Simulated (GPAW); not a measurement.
An input for GPAW 26.7.0 (CaSe (honeycomb monolayer)):

```python
import json
import numpy as np
from gpaw.mpi import world
from ase import Atoms
from gpaw import GPAW, PW, FermiDirac

atoms = Atoms(['Ca', 'Se'],
    cell=[[4.6831452536, 0.0000000000, 0.0000000000],
      [-2.3415726268, 4.0557227592, 0.0000000000],
      [0.0000000000, 0.0000000000, 11.4000000000]],
    scaled_positions=[[0.3333333333, 0.6666666667, 0.4988429429],
      [0.6666666667, 0.3333333333, 0.5011809770]],
    pbc=(True, True, False))
calc = GPAW(mode=PW(450),
    xc='LDA',
    kpts={'size': (9, 9, 1), 'gamma': True},
    occupations=FermiDirac(0.001),
    nbands=-7,
    convergence={'density': 1e-6, 'bands': -3},
    maxiter=100,
    txt='gs.txt')
atoms.calc = calc
res = {'energy': atoms.get_potential_energy()}
kpts = calc.get_ibz_k_points()
res['kpts'] = kpts
res['eigenvalues'] = [calc.get_eigenvalues(kpt=k) for k in range(len(kpts))]
res['n_electrons'] = calc.get_number_of_electrons()
calc.write('gs.gpw')

if world.rank == 0:
    with open('result.json', 'w') as f:
        json.dump(res, f, default=lambda x: x.tolist())
```

```sh
mpirun -n 8 gpaw python run.py
```

Q: How long will it take on 8 MPI ranks of Arm Neoverse V1, shared host, and how much memory?

It took 16 s; on shared hardware allow 7.8 s to 31 s. Peak host memory was 1.3 GiB.

[Paths, hosts, dates, memory and timing lines, banners, echoed tables and standing remarks are left out of the program output.]

[Logs are printed without paths, hosts, clocks, repeated set-up lines and the standing remarks that a program may print on its own settings, such as how far it seeks lower states.]

[Runs of the session that timed out or met a known fault of the program may be left out.]

[Hosts, paths, dates, database ids (printed as entryN), source tags and the programs' standing remarks are cut or masked in the printed files.]
